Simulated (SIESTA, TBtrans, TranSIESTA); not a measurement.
**Transport through 11 atomic layers of CdS(001), S-terminated, between Au(100) leads (relaxed at zero bias, lead layers held)**

Which level of theory is enough for the transmission of 11 atomic layers of CdS(001), S-terminated, between Au(100) leads (relaxed at zero bias, lead layers held)? The current runs along the third cell vector; the first and last atoms are layers of the leads.

Main program and level: SIESTA 5.4.2, TranSIESTA 5.4.2 and TBtrans 5.4.2; PBE, numerical atomic orbitals (DZP), PseudoDojo norm-conserving files converted to PSML; other levels are named step by step, in the first sound run; inputs show where later runs differ.

### Step 1. The starting structure

The cell holds 37 atoms: 26 Au, 6 S and 5 Cd. Its edges and angles: a = 4.170 Å, b = 4.170 Å, c = 42.689 Å, α = 90.0°, β = 90.0°, γ = 90.0°. Regions: left electrode layer, 8 atoms (8 Au); scattering region, 21 atoms (10 Au, 6 S and 5 Cd); right electrode layer, 8 atoms (8 Au). The structure's axis is c.

### Step 2. Relaxing the channel

Contact distances set the coupling to the leads, so they are relaxed before any transport step; the lead layers are held so that they stay copies of the electrode cell.

The input, RELAX.fdf:

```
SystemLabel RELAX
NumberOfAtoms 37
NumberOfSpecies 3
%block ChemicalSpeciesLabel
  1 79 Au
  2 16 S
  3 48 Cd
%endblock ChemicalSpeciesLabel
LatticeConstant 1.0 Ang
%block LatticeVectors
  4.170000 0.000000 0.000000
  0.000000 4.170000 0.000000
  0.000000 0.000000 42.688548
%endblock LatticeVectors
AtomicCoordinatesFormat Ang
%block AtomicCoordinatesAndAtomicSpecies
  0.000000 0.000000 1.042500 1
  2.085000 2.085000 1.042500 1
  2.085000 0.000000 3.127500 1
  0.000000 2.085000 3.127500 1
  0.000000 0.000000 5.212500 1
  2.085000 2.085000 5.212500 1
  2.085000 0.000000 7.297500 1
  0.000000 2.085000 7.297500 1
  0.000000 0.000000 9.382500 1
  2.085000 2.085000 9.382500 1
  2.085000 0.000000 11.467500 1
  0.000000 2.085000 11.467500 1
  0.000000 0.000000 12.828704 2
  2.085000 0.000000 14.323318 3
  2.085000 2.085000 15.817932 2
  0.000000 2.085000 17.312546 3
  0.000000 0.000000 18.807160 2
  2.085000 0.000000 20.301774 3
  2.085000 2.085000 21.796388 2
  0.000000 2.085000 23.291002 3
  0.000000 0.000000 24.785617 2
  2.085000 0.000000 26.280231 3
  2.085000 2.085000 27.774845 2
  2.085000 0.000000 29.136048 1
  0.000000 2.085000 29.136048 1
  0.000000 0.000000 31.221048 1
  2.085000 2.085000 31.221048 1
  2.085000 0.000000 33.306048 1
  0.000000 2.085000 33.306048 1
  0.000000 0.000000 35.391048 1
  2.085000 2.085000 35.391048 1
  2.085000 0.000000 37.476048 1
  0.000000 2.085000 37.476048 1
  0.000000 0.000000 39.561048 1
  2.085000 2.085000 39.561048 1
  2.085000 0.000000 41.646048 1
  0.000000 2.085000 41.646048 1
%endblock AtomicCoordinatesAndAtomicSpecies
XC.Functional GGA
XC.Authors PBE
PAO.BasisSize DZP
PAO.EnergyShift 0.01 Ry
PAO.SplitNorm 0.15
Mesh.Cutoff 250 Ry
ElectronicTemperature 800 K
Spin non-polarized
MaxSCFIterations 70
SCF.MustConverge true
SCF.DM.Tolerance 0.001
SCF.H.Tolerance 0.01 eV
SCF.Mixer.Method Pulay
SCF.Mixer.Weight 0.05
SCF.Mixer.History 10
WriteMullikenPop 1
%block kgrid.MonkhorstPack
  4 0 0 0.0
  0 4 0 0.0
  0 0 1 0.0
%endblock kgrid.MonkhorstPack
Diag.ParallelOverK true
MD.TypeOfRun Broyden
MD.Steps 16
MD.MaxForceTol 0.08 eV/Ang
MD.MaxDispl 0.15 Ang
Geometry.Must.Converge false
WriteForces true
WriteMDXmol true
%block Geometry.Constraints
  atom [1 -- 8]
  atom [30 -- 37]
%endblock Geometry.Constraints
```

Command:

```
OMP_NUM_THREADS=1 mpirun -n 4 siesta RELAX.fdf > relax.out
```

What it wrote:

```text
[set-up: chosen lines alone; mixer, timer, moment and ruler lines and repeats of a warning are left out throughout]
                           *  WELCOME TO SIESTA  *
reinit: Reading from file RELAX.fdf
reinit: System Label: RELAX
Semicore shell(s) with  8 electrons included in the valence for Au
Semicore shell(s) with  8 electrons included in the valence for Cd
%block PAO.Basis                 # Define Basis set
# WARNING: This information might be incomplete!
Au                    5                    # Species label, number of l-shells
 n=5   0   1                         # n, l, Nzeta
   2.437
   1.000
 n=6   0   2                         # n, l, Nzeta
   6.130      4.444
   1.000      1.000
 n=5   1   1                         # n, l, Nzeta
   2.867
   1.000
 n=6   1   1                         # n, l, Nzeta
   6.130
   1.000
 n=5   2   2                         # n, l, Nzeta
   4.668      3.122
   1.000      1.000
S                     2                    # Species label, number of l-shells
 n=3   0   2                         # n, l, Nzeta
   4.449      3.085
   1.000      1.000
 n=3   1   2 P   1                   # n, l, Nzeta, Polarization, NzetaPol
   5.501      3.851
   1.000      1.000
Cd                    5                    # Species label, number of l-shells
 n=4   0   1                         # n, l, Nzeta
   2.393
   1.000
 n=5   0   2                         # n, l, Nzeta
   6.588      4.810
   1.000      1.000
 n=4   1   1                         # n, l, Nzeta
   2.689
   1.000
 n=5   1   1                         # n, l, Nzeta
   6.588
   1.000
 n=4   2   2                         # n, l, Nzeta
   3.960      2.575
   1.000      1.000
%endblock PAO.Basis
siesta: System type = bulk
initatomlists: Number of atoms, orbitals, and projectors:     37   667   848
redata: Spin configuration                          = none
redata: Mesh Cutoff                                 =   250.0000 Ry
redata: Max. number of SCF Iter                     =       70
Total number of electrons:   630.000000
siesta: k-grid: Number of k-points = 11
  [ 1 -- 8 ]
  [ 30 -- 37 ]
                        Begin Broyden opt. move =      0
Attempting to read DM from file... Failed...
InitMesh: MESH = 40 x 40 x 432 = 691200
InitMesh: Mesh cutoff (required, used) =   250.000   254.302 Ry
[...]
iscf     Eharris(eV)        E_KS(eV)     FreeEng(eV)     dDmax    Ef(eV) dHmax(eV)
   scf:    1  -128674.404801  -129861.260225  -129861.481561  1.801436  0.168098151.496679
   scf:    2   -71812.368635  -112654.359025  -112654.629254  8.580286 -0.184645929.579313
   scf:    3  -128448.872409  -130325.567721  -130325.740543  8.711627 -0.388304 71.451380
   scf:    4  -130427.454804  -130395.828680  -130396.017387  0.176117 -0.528837 22.086244
   scf:    5  -130474.137616  -130442.119604  -130442.267392  0.227235 -1.134095 10.158565
   scf:    6  -130477.551977  -130463.409612  -130463.537640  0.242250 -1.694216 10.658791
   scf:    7  -130467.951742  -130466.255645  -130466.379974  0.097547 -1.826205 10.025168
   scf:    8  -130469.210328  -130468.371638  -130468.489485  0.122325 -1.967347  4.892678
   scf:    9  -130467.982101  -130469.095303  -130469.218101  0.075607 -1.828668  2.916978
   scf:   10  -130469.348472  -130469.369496  -130469.490239  0.039129 -1.850173  1.208651
   scf:   11  -130469.327524  -130469.404568  -130469.523236  0.027310 -1.903541  0.770686
   scf:   12  -130469.363728  -130469.414273  -130469.534182  0.018356 -1.882041  0.772111
[... 90 or more further cycles, with the geometry moves between them ...]
   scf:    2   353096.844591    30546.807679    30546.455720 22.393236  2.127636**********
   scf:    3  -130318.632362  -130469.350454  -130469.473622 22.385415 -2.197960  8.020861
   scf:    4  -130469.921795  -130469.658035  -130469.779212  0.005191 -2.190480  7.011565
   scf:    5  -130469.989874  -130469.829490  -130469.950633  0.003804 -2.188287  6.247101
   scf:    6  -130470.661880  -130470.464392  -130470.584859  0.017038 -2.153507  1.108048
   scf:    7  -130470.380786  -130470.464659  -130470.585250  0.007961 -2.130894  1.188499
   scf:    8  -130470.495641  -130470.484843  -130470.605147  0.002875 -2.133062  0.435685
   scf:    9  -130470.488001  -130470.487741  -130470.608103  0.001989 -2.135321  0.075682
   scf:   10  -130470.487617  -130470.487941  -130470.608090  0.000917 -2.134911  0.099965
mix: Pulay -- inversion failed, > SVD [rank/size] 3 / 9
   scf:   11  -130470.487892  -130470.488012  -130470.608253  0.000481 -2.134749  0.015963
   scf:   12  -130470.487996  -130470.488007  -130470.608260  0.000152 -2.134586  0.020956
   scf:   13  -130470.488038  -130470.488028  -130470.608273  0.000180 -2.134491  0.006075
SCF Convergence by DM+H criterion
max |DM_out - DM_in|         :     0.0001797164
max |H_out - H_in|      (eV) :     0.0060748352
SCF cycle converged after 13 iterations
[...]
siesta: E_KS(eV) =          -130470.4880
[...]
Max    0.071003    constrained
[...]
outcoor: Relaxed atomic coordinates (Ang):
[...]
siesta: Final energy (eV):
siesta:  Band Struct. =  -20476.034323
siesta:       Kinetic =   39079.782768
siesta:       Hartree =  197477.922752
siesta:         Edftu =       0.000000
siesta:       Eso     =       0.000000
siesta:    Ext. field =       0.000000
siesta:         Exch. =  -20941.723667
siesta:         Corr. =   -1296.470790
siesta:     Bulk bias =       0.000000
siesta:   Exch.-corr. =  -22238.194457
siesta:  Ion-electron = -437922.159040
siesta:       Ion-ion =   93132.159949
siesta:       Ekinion =       0.000000
siesta: D3 dispersion =       0.000000
siesta:         Total = -130470.488028
siesta:         Fermi =      -2.134491
[...]
WARNING: BASIS_ENTHALPY and BASIS_HARRIS_ENTHALPY files are deprecated. They will be removed in future releases.
[...]
Job completed
Job completed
```

The job ended after 8 min (4 MPI ranks of Arm Neoverse V2, shared host; peak memory 1.2 GiB).

Step by step:

| step | energy less that of the first step (eV) |
| --- | --- |
| 1 | 0.0000 |
| 2 | -0.2994 |
| 3 | -0.8635 |
| 4 | -0.8125 |
| 5 | -0.9577 |
| 6 | -0.9763 |
| 7 | -1.0159 |
| 8 | -1.0257 |

The atoms that moved most (Å):

| atom | dx | dy | dz | length |
| --- | --- | --- | --- | --- |
| Au24 | 0.000 | 0.000 | 0.272 | 0.272 |
| Au11 | 0.000 | 0.000 | -0.243 | 0.243 |
| S13 | 0.000 | 0.000 | 0.211 | 0.211 |
| S23 | 0.000 | 0.000 | -0.202 | 0.202 |
| Cd14 | 0.000 | 0.000 | 0.187 | 0.187 |
| Cd22 | 0.000 | 0.000 | -0.182 | 0.182 |
| S15 | 0.000 | 0.000 | 0.131 | 0.131 |
| S21 | 0.000 | 0.000 | -0.130 | 0.130 |

The relaxed structure:

```xyz
37
Lattice="4.1700 0.0000 0.0000 0.0000 4.1700 0.0000 0.0000 0.0000 42.6885" Properties=species:S:1:pos:R:3 pbc="T T T"
Au    0.0000    0.0000    1.0425
Au    2.0850    2.0850    1.0425
Au    2.0850    0.0000    3.1275
Au    0.0000    2.0850    3.1275
Au    0.0000    0.0000    5.2125
Au    2.0850    2.0850    5.2125
Au    2.0850    0.0000    7.2975
Au    0.0000    2.0850    7.2975
Au    0.0000    0.0000    9.3157
Au    2.0850    2.0850    9.3068
Au    2.0850    0.0000   11.2249
Au    0.0000    2.0850   11.4109
S     0.0000    0.0000   13.0401
Cd    2.0850    0.0000   14.5099
S     2.0850    2.0850   15.9488
Cd    0.0000    2.0850   17.3941
S     0.0000    0.0000   18.8429
Cd    2.0850    0.0000   20.3023
S     2.0850    2.0850   21.7611
Cd    0.0000    2.0850   23.2103
S     0.0000    0.0000   24.6553
Cd    2.0850    0.0000   26.0980
S     2.0850    2.0850   27.5730
Au    2.0850    0.0000   29.4076
Au    0.0000    2.0850   29.2133
Au    0.0000    0.0000   31.3477
Au    2.0850    2.0850   31.3355
Au    2.0850    0.0000   33.3653
Au    0.0000    2.0850   33.3694
Au    0.0000    0.0000   35.3910
Au    2.0850    2.0850   35.3910
Au    2.0850    0.0000   37.4760
Au    0.0000    2.0850   37.4760
Au    0.0000    0.0000   39.5610
Au    2.0850    2.0850   39.5610
Au    2.0850    0.0000   41.6460
Au    0.0000    2.0850   41.6460
```

Numbers from this step:

- free energy: -130470.6083 eV
- Fermi energy: -2.134 eV
- orbitals: 667
- largest force component on a free atom: 0.07100 eV/Å
- geometry steps: 9

The path lists 8 of the run's 9 geometries; the energy of the last one is missing from the table. From the first geometry to the last the energy changes by -1.04 eV.

### Step 3. One principal layer of the lead

This step: PBE, numerical atomic orbitals (DZP), PseudoDojo norm-conserving files converted to PSML; periodic bulk run (SIESTA 5.4.2).

System of this step: principal layer of the lead. The structure is cubic, space group Fm-3m (No. 225). The conventional cell has a = 4.170 Å, b = 4.170 Å, c = 4.170 Å, α = 90.00°, β = 90.00°, γ = 90.00°. Au has 12 Au at 2.95 Å nearest.

The half-infinite leads enter through self-energies, which come from the Hamiltonian of one bulk principal layer. This run also gives the lead's Fermi level, to which the junction is matched.

The input, ELEC.fdf:

```
SystemLabel ELEC
NumberOfAtoms 8
NumberOfSpecies 3
%block ChemicalSpeciesLabel
  1 79 Au
  2 16 S
  3 48 Cd
%endblock ChemicalSpeciesLabel
LatticeConstant 1.0 Ang
%block LatticeVectors
  4.170000 0.000000 0.000000
  0.000000 4.170000 0.000000
  0.000000 0.000000 8.340000
%endblock LatticeVectors
AtomicCoordinatesFormat Ang
%block AtomicCoordinatesAndAtomicSpecies
  0.000000 0.000000 1.042500 1
  2.085000 2.085000 1.042500 1
  2.085000 0.000000 3.127500 1
  0.000000 2.085000 3.127500 1
  0.000000 0.000000 5.212500 1
  2.085000 2.085000 5.212500 1
  2.085000 0.000000 7.297500 1
  0.000000 2.085000 7.297500 1
%endblock AtomicCoordinatesAndAtomicSpecies
XC.Functional GGA
XC.Authors PBE
PAO.BasisSize DZP
PAO.EnergyShift 0.01 Ry
PAO.SplitNorm 0.15
Mesh.Cutoff 300 Ry
ElectronicTemperature 300 K
Spin non-polarized
MaxSCFIterations 200
SCF.MustConverge true
SCF.DM.Tolerance 0.0001
SCF.H.Tolerance 0.001 eV
SCF.Mixer.Method Pulay
SCF.Mixer.Weight 0.05
SCF.Mixer.History 10
WriteMullikenPop 1
%block kgrid.MonkhorstPack
  6 0 0 0.0
  0 6 0 0.0
  0 0 12 0.0
%endblock kgrid.MonkhorstPack
Diag.ParallelOverK true
TS.HS.Save true
TS.DE.Save true
```

Command:

```
OMP_NUM_THREADS=1 mpirun -n 4 siesta ELEC.fdf > dzp.lead.out
```

What it wrote:

```text
[set-up: chosen lines alone; mixer, timer, moment and ruler lines and repeats of a warning are left out throughout]
                           *  WELCOME TO SIESTA  *
reinit: Reading from file ELEC.fdf
reinit: System Label: ELEC
Semicore shell(s) with  8 electrons included in the valence for Au
Semicore shell(s) with  8 electrons included in the valence for Cd
%block PAO.Basis                 # Define Basis set
# WARNING: This information might be incomplete!
Au                    5                    # Species label, number of l-shells
 n=5   0   1                         # n, l, Nzeta
   2.437
   1.000
 n=6   0   2                         # n, l, Nzeta
   6.130      4.444
   1.000      1.000
 n=5   1   1                         # n, l, Nzeta
   2.867
   1.000
 n=6   1   1                         # n, l, Nzeta
   6.130
   1.000
 n=5   2   2                         # n, l, Nzeta
   4.668      3.122
   1.000      1.000
S                     2                    # Species label, number of l-shells
 n=3   0   2                         # n, l, Nzeta
   4.449      3.085
   1.000      1.000
 n=3   1   2 P   1                   # n, l, Nzeta, Polarization, NzetaPol
   5.501      3.851
   1.000      1.000
Cd                    5                    # Species label, number of l-shells
 n=4   0   1                         # n, l, Nzeta
   2.393
   1.000
 n=5   0   2                         # n, l, Nzeta
   6.588      4.810
   1.000      1.000
 n=4   1   1                         # n, l, Nzeta
   2.689
   1.000
 n=5   1   1                         # n, l, Nzeta
   6.588
   1.000
 n=4   2   2                         # n, l, Nzeta
   3.960      2.575
   1.000      1.000
%endblock PAO.Basis
siesta: System type = bulk
initatomlists: Number of atoms, orbitals, and projectors:      8   152   200
redata: Spin configuration                          = none
redata: Mesh Cutoff                                 =   300.0000 Ry
redata: Max. number of SCF Iter                     =      200
Total number of electrons:   152.000000
siesta: k-grid: Number of k-points = 240
Attempting to read DM from file... Failed...
InitMesh: MESH = 48 x 48 x 90 = 207360
InitMesh: Mesh cutoff (required, used) =   300.000   321.851 Ry
[...]
iscf     Eharris(eV)        E_KS(eV)     FreeEng(eV)     dDmax    Ef(eV) dHmax(eV)
   scf:    1   -32185.910798   -32225.055074   -32225.065596  1.796731  0.693016 11.990292
   scf:    2   -32236.641173   -32230.953244   -32230.963551  0.103014  0.419524 10.613905
   scf:    3   -32260.927681   -32251.847213   -32251.854933  0.662901 -1.443272  0.136670
   scf:    4   -32251.781225   -32251.820534   -32251.828362  0.018868 -1.514937  0.263518
   scf:    5   -32251.868657   -32251.850413   -32251.858054  0.016492 -1.559256  0.049754
   scf:    6   -32251.846700   -32251.849534   -32251.857133  0.007368 -1.545263  0.079564
   scf:    7   -32251.851424   -32251.850924   -32251.858540  0.005021 -1.556453  0.006072
mix: Pulay -- inversion failed, > SVD [rank/size] 4 / 6
   scf:    8   -32251.850933   -32251.850933   -32251.858547  0.000454 -1.555685  0.001430
   scf:    9   -32251.850932   -32251.850932   -32251.858547  0.000003 -1.555665  0.001424
   scf:   10   -32251.850933   -32251.850932   -32251.858547  0.000007 -1.555657  0.001343
   scf:   11   -32251.850932   -32251.850932   -32251.858547  0.000006 -1.555649  0.001265
   scf:   12   -32251.850932   -32251.850932   -32251.858548  0.000097 -1.555519  0.000104
SCF Convergence by DM+H criterion
max |DM_out - DM_in|         :     0.0000974670
max |H_out - H_in|      (eV) :     0.0001039715
SCF cycle converged after 12 iterations
[...]
siesta: E_KS(eV) =           -32251.8509
[...]
Max    0.027535    constrained
[...]
siesta: Final energy (eV):
siesta:  Band Struct. =   -5007.516818
siesta:       Kinetic =    9241.665178
siesta:       Hartree =    5919.500859
siesta:         Edftu =       0.000000
siesta:       Eso     =       0.000000
siesta:    Ext. field =       0.000000
siesta:         Exch. =   -5336.336898
siesta:         Corr. =    -329.981047
siesta:     Bulk bias =       0.000000
siesta:   Exch.-corr. =   -5666.317945
siesta:  Ion-electron =  -22022.385210
siesta:       Ion-ion =  -19724.313815
siesta:       Ekinion =       0.000000
siesta: D3 dispersion =       0.000000
siesta:         Total =  -32251.850932
siesta:         Fermi =      -1.555519
[...]
WARNING: BASIS_ENTHALPY and BASIS_HARRIS_ENTHALPY files are deprecated. They will be removed in future releases.
[...]
Mulliken Atomic Populations:
Atom #   charge [q] valence [e]  Species
     1     0.000000   19.000000  Au
     2     0.000000   19.000000  Au
     3    -0.000000   19.000000  Au
     4     0.000000   19.000000  Au
     5    -0.000000   19.000000  Au
     6     0.000000   19.000000  Au
     7    -0.000000   19.000000  Au
     8    -0.000000   19.000000  Au
--------------------
 Total    -0.000000
[...]
Job completed
Job completed
```

Run time: 17 s. Hardware: 4 MPI ranks; peak memory 0.79 GiB.

This step gave:

```
free energy                                    : -32251.8585 eV
Fermi energy                                   : -1.556 eV
orbitals                                       : 152
largest coupling past the next principal layer : 0 eV
```

SIESTA lists orbital radii in bohr. The longest on the lead's atoms, 6.13 bohr, is 3.24 Å, so two such orbitals overlap up to 6.49 Å; the nearest atoms of layers two apart are 10.63 Å apart. The projectors of the pseudopotentials let the Hamiltonian reach a little farther than the overlap.

The open system couples each principal layer to its neighbours alone. The stored Hamiltonian has no element past the next layer.

[end of part 1 of 4]

[Logs are printed without paths, hosts, clocks, repeated set-up lines and the standing remarks that a program may print on its own settings, such as how far it seeks lower states.]

[Hosts, paths, dates, database ids (printed as entryN), source tags and the programs' standing remarks are cut or masked in the printed files.]

[The hand estimate by Mott's formula is printed only where it lies within 25 % of the full integral.]
